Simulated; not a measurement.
# The 3-layer 1T-ZrS2 (AA) between two gates, part 2 of 2

Aim: screening and gap of the neutral 3-layer 1T-ZrS2 (AA) between oppositely charged gates.

Plane-wave DFT, PBE-D3(BJ), built-in PAW (set soft_1); PAW set soft_1 (the session's first sound run).

So far, gap along the path (eV): step 3 (gated layer, displacement field 0) 0.973; step 4 (displacement field 0.905 V/nm) 0.892; step 5 (displacement field 1.81 V/nm) 0.750; step 6 (displacement field 2.71 V/nm) 0.597; step 7 (displacement field 3.62 V/nm) 0.440.

### 8. Gated layer, displacement field -1.81 V/nm (continued)

The density of states has structure finer than the step of the table below, so its rows give means over 0.2 eV, whole bins alone (the curve runs from -3 to 2.02 eV). Peaks (eV: height): -2.97: 14.1, -2.89: 17.6, -2.74: 27.7, -2.62: 17.5, -2.47: 18.2, -1.69: 12.4, -1.30: 13.0.

The density of states by energy, zero at the Fermi level of the run, which the smearing sets inside the gap; means over each step:

energy (eV), density of states (states/eV a cell) and a bar:
```
     -2.8       15.0 ##############################
     -2.6       11.3 #######################
     -2.4       10.4 #####################
     -2.2        7.5 ###############
     -2.0        6.7 #############
     -1.8        9.4 ###################
     -1.6        9.6 ###################
     -1.4        8.2 ################
     -1.2        7.3 ###############
     -1.0        5.0 ##########
     -0.8        2.6 #####
     -0.6        2.2 ####
     -0.4        0.9 ##
     -0.2        0.0 
      0.0        0.0 
      0.2        0.0 
      0.4        0.6 #
      0.6        2.0 ####
      0.8        3.6 #######
      1.0        5.2 ##########
      1.2        6.6 #############
      1.4        6.8 ##############
      1.6        5.5 ###########
      1.8        4.5 #########
```

The gap, the smaller of path and mesh, is 0.750 eV.

### 9. The series together

This step: plane-wave DFT, PBE-D3(BJ), built-in PAW (set soft_1); response to a displacement field between two gates; PAW set soft_1.

The potential behind each gate is read from every run and counted from the uncharged case.

Numbers from this step:

```
electrostatic distance between the gates : 9.996 Å
geometric distance between the gates     : 24.38 Å
```

Electron's potential behind the upper gate less behind the lower, less the value without field. The step of the electron's potential energy between the gates by displacement field D/eps0:

```tsv
displacement field D/eps0 (V/nm)	step of the electron's potential energy between the gates (eV)
-1.81	-1.81
0.00	0
0.90	0.905
1.81	1.81
2.71	2.71
3.62	3.62
```

The smaller of the gaps on the path and on the k-mesh, counted as 0 under 0.03 eV. Table of gap by displacement field D/eps0:

```tsv
displacement field D/eps0 (V/nm)	gap (eV)
-1.81	0.750
0.00	0.973
0.90	0.892
1.81	0.750
2.71	0.597
3.62	0.441
```

By hand: 3.62 V/nm over the 24.38 Å between the sheets would give 8.82 V in vacuum; the run has 3.62 V, as over 9.99 Å.

### 10. A changed input

This step: plane-wave DFT, PBE-D3(BJ), built-in PAW (set soft_1).

An input spoilt on purpose, to show how the run answers: it repeats the earlier run at 0.905 V/nm with kpoints.mp_grid.grid from [24, 24, 1] to [24, 23, 2], and scf.max_iter set to 100.

File input.yaml:

```yaml
crystal:
  lattice:
    - [3.639589531, 0.0, 0.0]
    - [-1.8197947655, 3.1519769932, 0.0]
    - [0.0, 0.0, 59.8839785319]
  atoms:
    - { symbol: S, position: [0.6666666667, 0.3333333333, 0.3799012784] }
    - { symbol: Zr, position: [0.0, 0.0, 0.4043238278] }
    - { symbol: S, position: [0.3333333333, 0.6666666667, 0.4286954066] }
    - { symbol: S, position: [0.6666666667, 0.3333333333, 0.4756405073] }
    - { symbol: Zr, position: [0.0, 0.0, 0.5] }
    - { symbol: S, position: [0.3333333333, 0.6666666667, 0.5243594927] }
    - { symbol: S, position: [0.6666666667, 0.3333333333, 0.5713045934] }
    - { symbol: Zr, position: [0.0, 0.0, 0.5956761722] }
    - { symbol: S, position: [0.3333333333, 0.6666666667, 0.6200987216] }
  periodic: [true, true, false]
  symmetry: { detect: true }
kpoints:
  mp_grid: { grid: [24, 23, 2] }
  band_path:
    path: [[0, 0, 0], [0.5, 0, 0], [0.33333333, 0.33333333, 0], [0, 0, 0]]
    npoints: 16
hamiltonian:
  xc: pbe
  dispersion: d3bj
  pseudopotentials: { kind: paw, paw: { folder: soft_1 } }
scf:
  occupations: { method: fermi_dirac, width: 0.02585 }
  convergence: { dr2_threshold: 1.0e-10 }
  max_iter: 100
output:
  forces: true
  eigenvalues: true
  write_potential: true
  write_density: true
  volumetric_format: npy
external_charges:
  - { charge: 0, barrier: 10, axis: 3, height: 40.634, sigma: 0.25 }
  - { charge: -0.005736, axis: 3, height: 42.134, sigma: 0.5 }
  - { charge: 0, barrier: 10, axis: 3, height: 19.25, sigma: 0.25 }
  - { charge: 0.005736, axis: 3, height: 17.75, sigma: 0.5 }
```

The run is started by

```bash
> dft run input.yaml --threads 4 --pin off --max-ram 8192MiB --backend cpu --events-out ev --progress --plain --runs-dir out
```

Run time: 10 min. Hardware: 4 threads of Arm Neoverse V2, shared host; peak memory 7.4 GiB.

Residual by cycle:

cycle, log10 residual and a bar from the least value:
```
        1        0.9 ##############################
        2        0.0 ############################
        4       -1.4 #######################
        5       -0.9 #########################
        6       -3.4 #################
        8       -4.0 ################
        9       -5.6 ###########
       11       -6.2 #########
       12       -7.1 #######
       13       -7.9 ####
       15       -8.9 ##
       16       -9.4
```

The run was cut off at its time limit.

After 16 cycles the residual stands at 4.1e-10.

The fault put into the input: a mesh that breaks the symmetry.

### 11. A changed input

Another changed input: it repeats the earlier run at 0.905 V/nm with kpoints.mp_grid.shift to [0.5, 0.5, 0.0] and scf.algorithm to density_mixing.

input.yaml: that of step 10 with these lines changed.

```diff
@@ -18,3 +18,3 @@
 kpoints:
-  mp_grid: { grid: [24, 23, 2] }
+  mp_grid: { grid: [24, 24, 1], shift: [0.5, 0.5, 0.0] }
   band_path:
@@ -29,3 +29,3 @@
   convergence: { dr2_threshold: 1.0e-10 }
-  max_iter: 100
+  algorithm: density_mixing
 output:
```

It took 3.9 min on 4 threads; peak memory 3.3 GiB.

This step gave:

| Item | Value |
| --- | --- |
| gap along the path | 0.8924 eV |
| smallest direct gap along the path | 1.519 eV |
| gap, the smaller of path and mesh | 0.8924 eV |
| potential beyond the upper barrier and gate, less the barrier, from the Fermi level | 6.322 eV |

Deep bands are left out, so band numbers here count from the lowest band kept and differ from the log's. The electronic bands at the labelled points (eV, zero at the Fermi level of the run, which the smearing sets inside the gap; v1 is the highest filled band, c1 the lowest empty one):

```tsv
point	v4	v3	v2	v1	c1	c2	c3	c4
Γ	-0.56	-0.56	-0.44	-0.44	1.08	1.08	1.15	1.15
halfway	-1.28	-1.27	-1.03	-0.75	0.86	0.94	1.04	2.26
M	-1.64	-1.47	-1.32	-1.27	0.45	0.56	0.67	2.86
halfway	-2.16	-1.95	-1.76	-1.56	1.15	1.28	1.42	2.77
K	-2.25	-2.22	-2.13	-1.88	1.84	1.92	2.03	2.46
halfway	-1.99	-1.18	-1.07	-0.96	1.43	1.54	1.65	1.74
Γ	-0.56	-0.56	-0.44	-0.44	1.08	1.08	1.15	1.15
```

```tsv
quantity	this run	earlier run	difference
gap along the path (eV)	0.8924	0.8924	-1.0e-6
smallest direct gap along the path (eV)	1.519	1.519	-1.0e-6
potential beyond the upper barrier and gate, less the barrier, from the Fermi level (eV)	6.322	6.322	3.0e-4
```

Nothing in the table moves by 0.01 in its unit.

### 12. Outcome

```yaml
gap_with_uncharged_gates: 0.973 eV
electrostatic_distance_between_the_gates: 10.00 Å
geometric_distance_between_the_gates: 24.4 Å
gap_at_3p62_v_nm: 0.440 eV
```

The gap goes from 0.97 to 0.44 eV at 3.6 V/nm. The layers screen the field: the voltage is that of a vacuum gap 14.4 Å narrower than the real distance. The gates are charged sheets behind model barriers, not atoms. Gaps are the smaller of those on the path and on the mesh; band edges between these points would make them smaller still. Spin-orbit coupling is left out.

[Logs are printed without paths, hosts, clocks, repeated set-up lines and the standing remarks that a program may print on its own settings, such as how far it seeks lower states.]

[Hosts, paths, dates, database ids (printed as entryN), source tags and the programs' standing remarks are cut or masked in the printed files.]

[Maps of the electrostatic potential energy from the program leave out the sawtooth potential of an applied field or a dipole correction, so their vacuum need not be flat; planar profiles and work functions include it.]
